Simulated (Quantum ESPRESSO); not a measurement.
# Li3SI (invented, antiperovskite type): deformation potentials from strained cells

What does a small strain do to the gap and valleys of Li3SI (invented, antiperovskite type)? The cell was relaxed beforehand at this level; its volume lies 30.3 % under that of the starting entry.

Method: DFT LDA, scalar-relativistic, plane waves, PseudoDojo norm-conserving pseudopotentials, in Quantum ESPRESSO 7.5.

## Step 1: Set-up

It takes space group Pm-3m (No. 221, cubic). Conventional cell: a = 4.610 Å, b = 4.610 Å, c = 4.610 Å, α = 90.00°, β = 90.00°, γ = 90.00°. Nearest to I lie 12 Li at 3.26 Å. S has 6 Li at 2.31 Å nearest. Nearest to Li lie 2 S at 2.31 Å and 4 I at 3.26 Å and 8 Li at 3.26 Å. Farther neighbours and most contacts between anions are not listed.

## Step 2: Ground state

The self-consistent density of the unstrained cell, on which its band runs build.

scf.in

```
&CONTROL
  calculation = 'scf'
  prefix      = 'x'
  outdir      = './tmp'
  pseudo_dir  = './pseudo'
  tprnfor     = .true.
  tstress     = .true.
/
&SYSTEM
  ibrav       = 0
  nat         = 5
  ntyp        = 3
  ecutwfc     = 74.0
  occupations = 'fixed'
  nbnd        = 13
/
&ELECTRONS
  conv_thr         = 1.0d-12
  mixing_beta      = 0.7
  electron_maxstep = 100
/
ATOMIC_SPECIES
 I     126.9045  I.upf
 S      32.0600  S.upf
 Li      6.9400  Li.upf
CELL_PARAMETERS angstrom
     4.610377000    0.000000000    0.000000000
     0.000000000    4.610377000    0.000000000
     0.000000000    0.000000000    4.610377000
ATOMIC_POSITIONS crystal
 I      0.000000000   0.000000000   0.000000000
 S      0.500000000   0.500000000   0.500000000
 Li     0.500000000   0.500000000   0.000000000
 Li     0.500000000   0.000000000   0.500000000
 Li     0.000000000   0.500000000   0.500000000
K_POINTS automatic
 4 4 4 0 0 0
```

On the command line:

```console
$ OMP_NUM_THREADS=1 mpirun -n 4 pw.x -nk 4 -in scf.in > scf.out
```

Output:

```text
Program PWSCF v.7.5

     This program is part of the open-source Quantum ESPRESSO suite
     for quantum simulation of materials; please cite
         "P. Giannozzi et al., J. Phys.:Condens. Matter 21 395502 (2009);
         "P. Giannozzi et al., J. Phys.:Condens. Matter 29 465901 (2017);
         "P. Giannozzi et al., J. Chem. Phys. 152 154105 (2020);
     in publications or presentations arising from this work. More details at

     Message from routine setup:
[...]
Total force =     0.000000     Total SCF correction =     0.000000

     Computing stress (Cartesian axis) and pressure

          total   stress  (Ry/bohr**3)                   (kbar)     P=       -0.10
  -0.00000066   0.00000000   0.00000000           -0.10        0.00        0.00
   0.00000000  -0.00000066   0.00000000            0.00       -0.10        0.00
   0.00000000   0.00000000  -0.00000066            0.00        0.00       -0.10

     Writing all to output data dir ./tmp/x.save/ :
     XML data file, charge density, pseudopotentials, collected wavefunctions

   JOB DONE.
[key lines of the parts left out:]
!    total energy              =     -91.31019429 Ry
convergence has been achieved in  11 iterations
```

Elapsed: 4.9 s, on 4 MPI ranks of Arm Neoverse V2, shared host; peak memory 0.1 GiB; 19 s of CPU time.

A gap read on the k-mesh alone can miss the band edges.

This step gave:

```
free energy                  : -1242.3385 eV
energy per atom              : -248.4677 eV
volume per atom              : 19.60 Å³
pressure                     : -0.01 GPa
gap on the ground-state mesh : 3.228 eV
```

At this level the gap is 3.23 eV on the k-mesh of the self-consistent run, which can miss the band edges.

## Step 3: Curvature at the band edges

The curvature is taken from levels at small steps around each extremum, in 13 directions and at two step lengths.

bands.in

```
&CONTROL
  verbosity = 'high'
  calculation = 'bands'
  prefix      = 'x'
  outdir      = './tmp'
  pseudo_dir  = './pseudo'
/
&SYSTEM
  nbnd = 22
  ibrav       = 0
  nat         = 5
  ntyp        = 3
  ecutwfc     = 74.0
  occupations = 'fixed'
/
&ELECTRONS
  diago_full_acc = .true.
  diago_thr_init = 1.0d-9
  conv_thr         = 1.0d-12
  mixing_beta      = 0.7
  electron_maxstep = 100
/
ATOMIC_SPECIES
 I     126.9045  I.upf
 S      32.0600  S.upf
 Li      6.9400  Li.upf
CELL_PARAMETERS angstrom
     4.610377000    0.000000000    0.000000000
     0.000000000    4.610377000    0.000000000
     0.000000000    0.000000000    4.610377000
ATOMIC_POSITIONS crystal
 I      0.000000000   0.000000000   0.000000000
 S      0.500000000   0.500000000   0.500000000
 Li     0.500000000   0.500000000   0.000000000
 Li     0.500000000   0.000000000   0.500000000
 Li     0.000000000   0.500000000   0.500000000
K_POINTS crystal
 159
   0.000000000 -0.500000000 -0.500000000 1
   0.029350572 -0.500000000 -0.500000000 1
   0.000000000 -0.470649428 -0.500000000 1
   0.000000000 -0.500000000 -0.470649428 1
   0.020753988 -0.479246012 -0.500000000 1
   0.020753988 -0.520753988 -0.500000000 1
   0.020753988 -0.500000000 -0.479246012 1
   0.020753988 -0.500000000 -0.520753988 1
      [... 151 more points cut here ...]
```

On the command line:

```console
$ OMP_NUM_THREADS=1 mpirun -n 4 pw.x -nk 4 -in bands.in > bands.out
```

Output:

```text
[banner, memory and clock lines left out]
Program PWSCF v.7.5

     Atomic positions and unit cell read from directory:
     ./tmp/x.save/

     Message from routine setup:
     using ibrav=0 with symmetry is DISCOURAGED, use correct ibrav instead

     G-vector sticks info

     bravais-lattice index     =            0
     lattice parameter (alat)  =       8.7123  a.u.
     unit-cell volume          =     661.3113 (a.u.)^3
     number of atoms/cell      =            5
     number of atomic types    =            3
     number of electrons       =        22.00
[...]
k = 0.0000-0.4706-0.5000 (  7136 PWs)   bands (ev):

[...]
11.5592  11.6622  12.0914  13.1655  13.3389  13.4841

          k = 0.0000-0.5000-0.4706 (  7136 PWs)   bands (ev):

[...]
11.5592  11.6622  12.0914  13.1655  13.3389  13.4841

     [... levels at further points cut ...]
          k = 0.0339-0.5339-0.5339 (  7121 PWs)   bands (ev):

   -40.9454 -40.9447 -40.9442  -8.8838  -7.9293  -0.5221  -0.5046   1.3396
     1.6218   2.6112   2.6461   5.9681   7.6506   7.7825   7.8218  11.3797
    11.4933  11.6338  12.0270  13.1687  13.2845  13.5415

     XML data file, pseudopotentials, collected wavefunctions
```

Elapsed: 54 s, on 4 MPI ranks; peak memory 0.08 GiB; 3.6 min of CPU time.

This step gave:

```yaml
gap: 3.228 eV
least_direct_gap_at_the_extrema: 3.228 eV
```

Principal masses from central differences at 0.008 and 0.03 1/Å; none where several bands meet, where no mass tensor could be fitted or where the gap at the point is too small for a parabola; 0.04 and 0.08 1/Å away from Γ, extrapolated to zero step, since the plane-wave count jumps with k. Band extrema:

```csv
band,point,k1,k2,k3,valleys in the zone,degeneracy,E - E_VBM (eV),direct gap there (eV),m1 (m_e),m2 (m_e),m3 (m_e),DOS mass of one valley (m_e),conductivity mass (m_e),non-parabolicity (1/eV)
conduction,M,0,-0.5,-0.5,3,1,3.228,3.228,0.195,0.442,0.442,0.337,0.311,-
conduction,Γ,0,0,0,1,1,3.815,4.077,0.312,0.312,0.312,0.312,0.312,-
valence,M,0,-0.5,-0.5,3,2,0,3.228,-,-,-,-,-,-
```

The refined gap is 3.228 eV, within a few meV of the value on the ground-state mesh. Spin–orbit coupling is left out, and with these heavy atoms it can move the edges and change the masses.

## Step 4: Ground state of the strained cell: uniform, +1 %

Uniform scaling of the cell gives the volume potentials and the stiffness against it.

The cell differs from the one that the last finished run ended in (a 4.610 → 4.656 Å, b 4.610 → 4.656 Å, c 4.610 → 4.656 Å).

scf.in: that of step 2 with these lines changed.

```diff
@@ -17,3 +17,3 @@
 &ELECTRONS
-  conv_thr         = 1.0d-12
+  conv_thr         = 1.0d-10
   mixing_beta      = 0.7
@@ -26,5 +26,5 @@
 CELL_PARAMETERS angstrom
-     4.610377000    0.000000000    0.000000000
-     0.000000000    4.610377000    0.000000000
-     0.000000000    0.000000000    4.610377000
+     4.656480770    0.000000000    0.000000000
+     0.000000000    4.656480770    0.000000000
+     0.000000000    0.000000000    4.656480770
 ATOMIC_POSITIONS crystal
```

On the command line:

```console
$ OMP_NUM_THREADS=1 mpirun -n 4 pw.x -nk 4 -in scf.in > scf.out
```

Output:

```text
[banner, memory and clock lines left out]
Program PWSCF v.7.5

     Message from routine setup:
     using ibrav=0 with symmetry is DISCOURAGED, use correct ibrav instead

     G-vector sticks info

     bravais-lattice index     =            0
     lattice parameter (alat)  =       8.7995  a.u.
     unit-cell volume          =     681.3497 (a.u.)^3
     number of atoms/cell      =            5
     number of atomic types    =            3
     number of electrons       =        22.00
[...]
atom    5 type  3   force =     0.00000000    0.00000000    0.00000000

     Total force =     0.000000     Total SCF correction =     0.000000

     Computing stress (Cartesian axis) and pressure

          total   stress  (Ry/bohr**3)                   (kbar)     P=       -9.12
  -0.00006198   0.00000000   0.00000000           -9.12        0.00        0.00
   0.00000000  -0.00006198   0.00000000            0.00       -9.12        0.00
   0.00000000   0.00000000  -0.00006198            0.00        0.00       -9.12

     XML data file, charge density, pseudopotentials, collected wavefunctions
[key lines of the parts left out:]
!    total energy              =     -91.30956792 Ry
convergence has been achieved in  11 iterations
```

Run time: 5.5 s. Hardware: 4 MPI ranks; peak memory 0.17 GiB; 22 s of CPU time.

The run ends at a pressure of -0.91 GPa.

## Step 5: Strained cell: uniform, +1 %

The levels at the band extrema in this cell.

bands.in

```
&CONTROL
  verbosity = 'high'
  calculation = 'bands'
  prefix      = 'x'
  outdir      = './tmp'
  pseudo_dir  = './pseudo'
/
&SYSTEM
  nbnd = 19
  ibrav       = 0
  nat         = 5
  ntyp        = 3
  ecutwfc     = 74.0
  occupations = 'fixed'
/
&ELECTRONS
  diago_full_acc = .true.
  diago_thr_init = 1.0d-9
  conv_thr         = 1.0d-10
  mixing_beta      = 0.7
  electron_maxstep = 100
/
ATOMIC_SPECIES
 I     126.9045  I.upf
 S      32.0600  S.upf
 Li      6.9400  Li.upf
CELL_PARAMETERS angstrom
     4.656480770    0.000000000    0.000000000
     0.000000000    4.656480770    0.000000000
     0.000000000    0.000000000    4.656480770
ATOMIC_POSITIONS crystal
 I      0.000000000   0.000000000   0.000000000
 S      0.500000000   0.500000000   0.500000000
 Li     0.500000000   0.500000000   0.000000000
 Li     0.500000000   0.000000000   0.500000000
 Li     0.000000000   0.500000000   0.500000000
K_POINTS crystal
 7
   0.000000000  0.500000000  0.500000000 1
   0.500000000  0.000000000  0.500000000 1
   0.500000000  0.500000000  0.000000000 1
   0.000000000  0.000000000  0.000000000 1
   0.000000000  0.500000000  0.500000000 1
   0.500000000  0.000000000  0.500000000 1
   0.500000000  0.500000000  0.000000000 1
```

On the command line:

```console
$ OMP_NUM_THREADS=1 mpirun -n 4 pw.x -nk 4 -in bands.in > bands.out
```

Output:

```text
[banner, memory and clock lines left out]
Program PWSCF v.7.5

     Atomic positions and unit cell read from directory:
     ./tmp/x.save/

     Message from routine setup:
     using ibrav=0 with symmetry is DISCOURAGED, use correct ibrav instead

     G-vector sticks info

     bravais-lattice index     =            0
     lattice parameter (alat)  =       8.7995  a.u.
     unit-cell volume          =     681.3497 (a.u.)^3
     number of atoms/cell      =            5
     number of atomic types    =            3
     number of electrons       =        22.00
[...]
11.2480  11.2480  11.7651

          k = 0.5000 0.5000 0.0000 (  7316 PWs)   bands (ev):

[...]
11.2480  11.2480  11.7651

          k = 0.0000 0.0000 0.0000 (  7249 PWs)   bands (ev):

[...]
10.7036  11.0613  11.0613

     [... levels at further points cut ...]
          k = 0.5000 0.5000 0.0000 (  7316 PWs)   bands (ev):

   -41.2272 -41.2271 -41.2271  -9.0676  -8.1085  -0.6604  -0.6604   1.1632
     1.4370   2.4136   2.4136   5.6705   7.3133   7.5405   7.5405  11.1746
    11.2480  11.2480  11.7651

     XML data file, pseudopotentials, collected wavefunctions
```

Run time: 3 s. Hardware: 4 MPI ranks; peak memory 0.17 GiB; 12 s of CPU time.

From the highest filled level of the list; bands 1 to 11 are filled. Levels at the listed points:

```csv
k1,k2,k3,band 9 (eV),band 10 (eV),band 11 (eV),band 12 (eV),band 13 (eV),band 14 (eV)
0,0.5,0.5,-0.9766,0,0,3.257,4.9,5.127
0.5,0,0.5,-0.9766,0,0,3.257,4.9,5.127
0.5,0.5,0,-0.9766,0,0,3.257,4.9,5.127
0,0,0,-0.2517,-0.2517,-0.2517,3.695,4.581,4.581
0,0.5,0.5,-0.9766,0,0,3.257,4.9,5.127
0.5,0,0.5,-0.9766,0,0,3.257,4.9,5.127
0.5,0.5,0,-0.9766,0,0,3.257,4.9,5.127
```

## Step 6: Ground state of the strained cell: uniform, -1 %

The same strain reversed: the difference of the two runs gives the linear term.

The cell differs from the one that the last finished run ended in (a 4.656 → 4.564 Å, b 4.656 → 4.564 Å, c 4.656 → 4.564 Å).

scf.in: that of step 4 with these lines changed.

```diff
@@ -26,5 +26,5 @@
 CELL_PARAMETERS angstrom
-     4.656480770    0.000000000    0.000000000
-     0.000000000    4.656480770    0.000000000
-     0.000000000    0.000000000    4.656480770
+     4.564273230    0.000000000    0.000000000
+     0.000000000    4.564273230    0.000000000
+     0.000000000    0.000000000    4.564273230
 ATOMIC_POSITIONS crystal
```

On the command line:

```console
$ OMP_NUM_THREADS=1 mpirun -n 4 pw.x -nk 4 -in scf.in > scf.out
```

Output:

```text
[banner, memory and clock lines left out]
Program PWSCF v.7.5

     Message from routine setup:
     using ibrav=0 with symmetry is DISCOURAGED, use correct ibrav instead

     G-vector sticks info

     bravais-lattice index     =            0
     lattice parameter (alat)  =       8.6252  a.u.
     unit-cell volume          =     641.6697 (a.u.)^3
     number of atoms/cell      =            5
     number of atomic types    =            3
     number of electrons       =        22.00
[...]
atom    5 type  3   force =     0.00000000    0.00000000    0.00000000

     Total force =     0.000000     Total SCF correction =     0.000000

     Computing stress (Cartesian axis) and pressure

          total   stress  (Ry/bohr**3)                   (kbar)     P=       10.20
   0.00006934   0.00000000   0.00000000           10.20        0.00        0.00
   0.00000000   0.00006934   0.00000000            0.00       10.20        0.00
   0.00000000   0.00000000   0.00006934            0.00        0.00       10.20

     XML data file, charge density, pseudopotentials, collected wavefunctions
[key lines of the parts left out:]
!    total energy              =     -91.30951965 Ry
convergence has been achieved in  10 iterations
```

Wall time 4.5 s (4 MPI ranks); peak memory 0.17 GiB; 18 s of CPU time.

The run ends at a pressure of 1.02 GPa.

## Step 7: Strained cell: uniform, -1 %

bands.in: that of step 5 with these lines changed.

```diff
@@ -27,5 +27,5 @@
 CELL_PARAMETERS angstrom
-     4.656480770    0.000000000    0.000000000
-     0.000000000    4.656480770    0.000000000
-     0.000000000    0.000000000    4.656480770
+     4.564273230    0.000000000    0.000000000
+     0.000000000    4.564273230    0.000000000
+     0.000000000    0.000000000    4.564273230
 ATOMIC_POSITIONS crystal
```

On the command line:

```console
$ OMP_NUM_THREADS=1 mpirun -n 4 pw.x -nk 4 -in bands.in > bands.out
```

Output:

```text
[banner, memory and clock lines left out]
Program PWSCF v.7.5

     Atomic positions and unit cell read from directory:
     ./tmp/x.save/

     Message from routine setup:
     using ibrav=0 with symmetry is DISCOURAGED, use correct ibrav instead

     G-vector sticks info

     bravais-lattice index     =            0
     lattice parameter (alat)  =       8.6252  a.u.
     unit-cell volume          =     641.6697 (a.u.)^3
     number of atoms/cell      =            5
     number of atomic types    =            3
     number of electrons       =        22.00
[...]
12.0576  12.0576  12.4989

          k = 0.5000 0.5000 0.0000 (  6872 PWs)   bands (ev):

[...]
12.0576  12.0576  12.4989

          k = 0.0000 0.0000 0.0000 (  6931 PWs)   bands (ev):

[...]
11.2402  11.6682  11.6682

     [... levels at further points cut ...]
          k = 0.5000 0.5000 0.0000 (  6872 PWs)   bands (ev):

   -40.6554 -40.6552 -40.6552  -8.6895  -7.7423  -0.4036  -0.4036   1.5372
     1.8793   2.9282   2.9282   6.1238   7.9245   7.9762   7.9762  11.7689
    12.0576  12.0576  12.4989

     XML data file, pseudopotentials, collected wavefunctions
```

Run time: 2.6 s. Hardware: 4 MPI ranks; peak memory 0.17 GiB; 10 s of CPU time.

From the highest filled level of the list; bands 1 to 11 are filled. Levels at the listed points:

```csv
k1,k2,k3,band 9 (eV),band 10 (eV),band 11 (eV),band 12 (eV),band 13 (eV),band 14 (eV)
0,0.5,0.5,-1.049,0,0,3.196,4.996,5.048
0.5,0,0.5,-1.049,0,0,3.196,4.996,5.048
0.5,0.5,0,-1.049,0,0,3.196,4.996,5.048
0,0,0,-0.2724,-0.2724,-0.2724,3.942,4.528,4.528
0,0.5,0.5,-1.049,0,0,3.196,4.996,5.048
0.5,0,0.5,-1.049,0,0,3.196,4.996,5.048
0.5,0.5,0,-1.049,0,0,3.196,4.996,5.048
```

## Step 8: Ground state of the strained cell: along z, +1 %

A stretch along z lowers the symmetry: it can split degenerate edges and shift valleys on the z axis against those on x and y.

The cell differs from the one that the last finished run ended in (a 4.564 → 4.610 Å, b 4.564 → 4.610 Å, c 4.564 → 4.656 Å).

scf.in: that of step 6 with these lines changed.

```diff
@@ -26,5 +26,5 @@
 CELL_PARAMETERS angstrom
-     4.564273230    0.000000000    0.000000000
-     0.000000000    4.564273230    0.000000000
-     0.000000000    0.000000000    4.564273230
+     4.610377000    0.000000000    0.000000000
+     0.000000000    4.610377000    0.000000000
+     0.000000000    0.000000000    4.656480770
 ATOMIC_POSITIONS crystal
```

On the command line:

```console
$ OMP_NUM_THREADS=1 mpirun -n 4 pw.x -nk 4 -in scf.in > scf.out
```

Output:

```text
[banner, memory and clock lines left out]
Program PWSCF v.7.5

     Message from routine setup:
     using ibrav=0 with symmetry is DISCOURAGED, use correct ibrav instead

     G-vector sticks info

     bravais-lattice index     =            0
     lattice parameter (alat)  =       8.7123  a.u.
     unit-cell volume          =     667.9244 (a.u.)^3
     number of atoms/cell      =            5
     number of atomic types    =            3
     number of electrons       =        22.00
[...]
atom    5 type  3   force =     0.00000000    0.00000000    0.00000000

     Total force =     0.000000     Total SCF correction =     0.000000

     Computing stress (Cartesian axis) and pressure

          total   stress  (Ry/bohr**3)                   (kbar)     P=       -3.19
  -0.00001097   0.00000000   0.00000000           -1.61        0.00        0.00
   0.00000000  -0.00001097   0.00000000            0.00       -1.61        0.00
   0.00000000   0.00000000  -0.00004308            0.00        0.00       -6.34

     XML data file, charge density, pseudopotentials, collected wavefunctions
[key lines of the parts left out:]
!    total energy              =     -91.31005269 Ry
convergence has been achieved in  10 iterations
```

Run time: 7.2 s. Hardware: 4 MPI ranks; peak memory 0.17 GiB.

The run ends at a pressure of -0.32 GPa.

## Step 9: Strained cell: along z, +1 %

bands.in: that of step 7 with these lines changed.

```diff
@@ -27,5 +27,5 @@
 CELL_PARAMETERS angstrom
-     4.564273230    0.000000000    0.000000000
-     0.000000000    4.564273230    0.000000000
-     0.000000000    0.000000000    4.564273230
+     4.610377000    0.000000000    0.000000000
+     0.000000000    4.610377000    0.000000000
+     0.000000000    0.000000000    4.656480770
 ATOMIC_POSITIONS crystal
```

On the command line:

```console
$ OMP_NUM_THREADS=1 mpirun -n 4 pw.x -nk 4 -in bands.in > bands.out
```

Output:

```text
[banner, memory and clock lines left out]
Program PWSCF v.7.5

     Atomic positions and unit cell read from directory:
     ./tmp/x.save/

     Message from routine setup:
     using ibrav=0 with symmetry is DISCOURAGED, use correct ibrav instead

     G-vector sticks info

     bravais-lattice index     =            0
     lattice parameter (alat)  =       8.7123  a.u.
     unit-cell volume          =     667.9244 (a.u.)^3
     number of atoms/cell      =            5
     number of atomic types    =            3
     number of electrons       =        22.00
[...]
11.4359  11.5573  11.9898

          k = 0.5000 0.5000 0.0000 (  7224 PWs)   bands (ev):

[...]
11.5485  11.5485  12.0481

          k = 0.0000 0.0000 0.0000 (  7133 PWs)   bands (ev):

[...]
10.9369  11.2432  11.2694

     [... levels at further points cut ...]
          k = 0.5000 0.5000 0.0000 (  7224 PWs)   bands (ev):

   -41.0714 -41.0234 -41.0234  -8.9390  -7.9924  -0.5710  -0.5710   1.2944
     1.5612   2.5630   2.5630   5.7801   7.4869   7.6364   7.6364  11.4089
    11.5485  11.5485  12.0481

     XML data file, pseudopotentials, collected wavefunctions
```

It took 3.1 s on 4 MPI ranks; peak memory 0.17 GiB.

From the highest filled level of the list; bands 1 to 11 are filled. Levels at the listed points:

```csv
k1,k2,k3,band 9 (eV),band 10 (eV),band 11 (eV),band 12 (eV),band 13 (eV),band 14 (eV)
0,0.5,0.5,-1.001,-0.0051,0,3.246,4.933,5.112
0.5,0,0.5,-1.001,-0.0051,0,3.246,4.933,5.112
0.5,0.5,0,-1.03,-0.0277,-0.0277,3.189,4.896,5.046
0,0,0,-0.2748,-0.2748,-0.2579,3.764,4.524,4.585
0,0.5,0.5,-1.001,-0.0051,0,3.246,4.933,5.112
0.5,0,0.5,-1.001,-0.0051,0,3.246,4.933,5.112
0.5,0.5,0,-1.03,-0.0277,-0.0277,3.189,4.896,5.046
```

(Part 1 of 2 ends here.)

[Launcher and loader lines and one remark on files are left out of these logs.]

[Logs are printed without paths, hosts, clocks, repeated set-up lines and the standing remarks that a program may print on its own settings, such as how far it seeks lower states.]

[Hosts, paths, dates, database ids (printed as entryN), source tags and the programs' standing remarks are cut or masked in the printed files.]
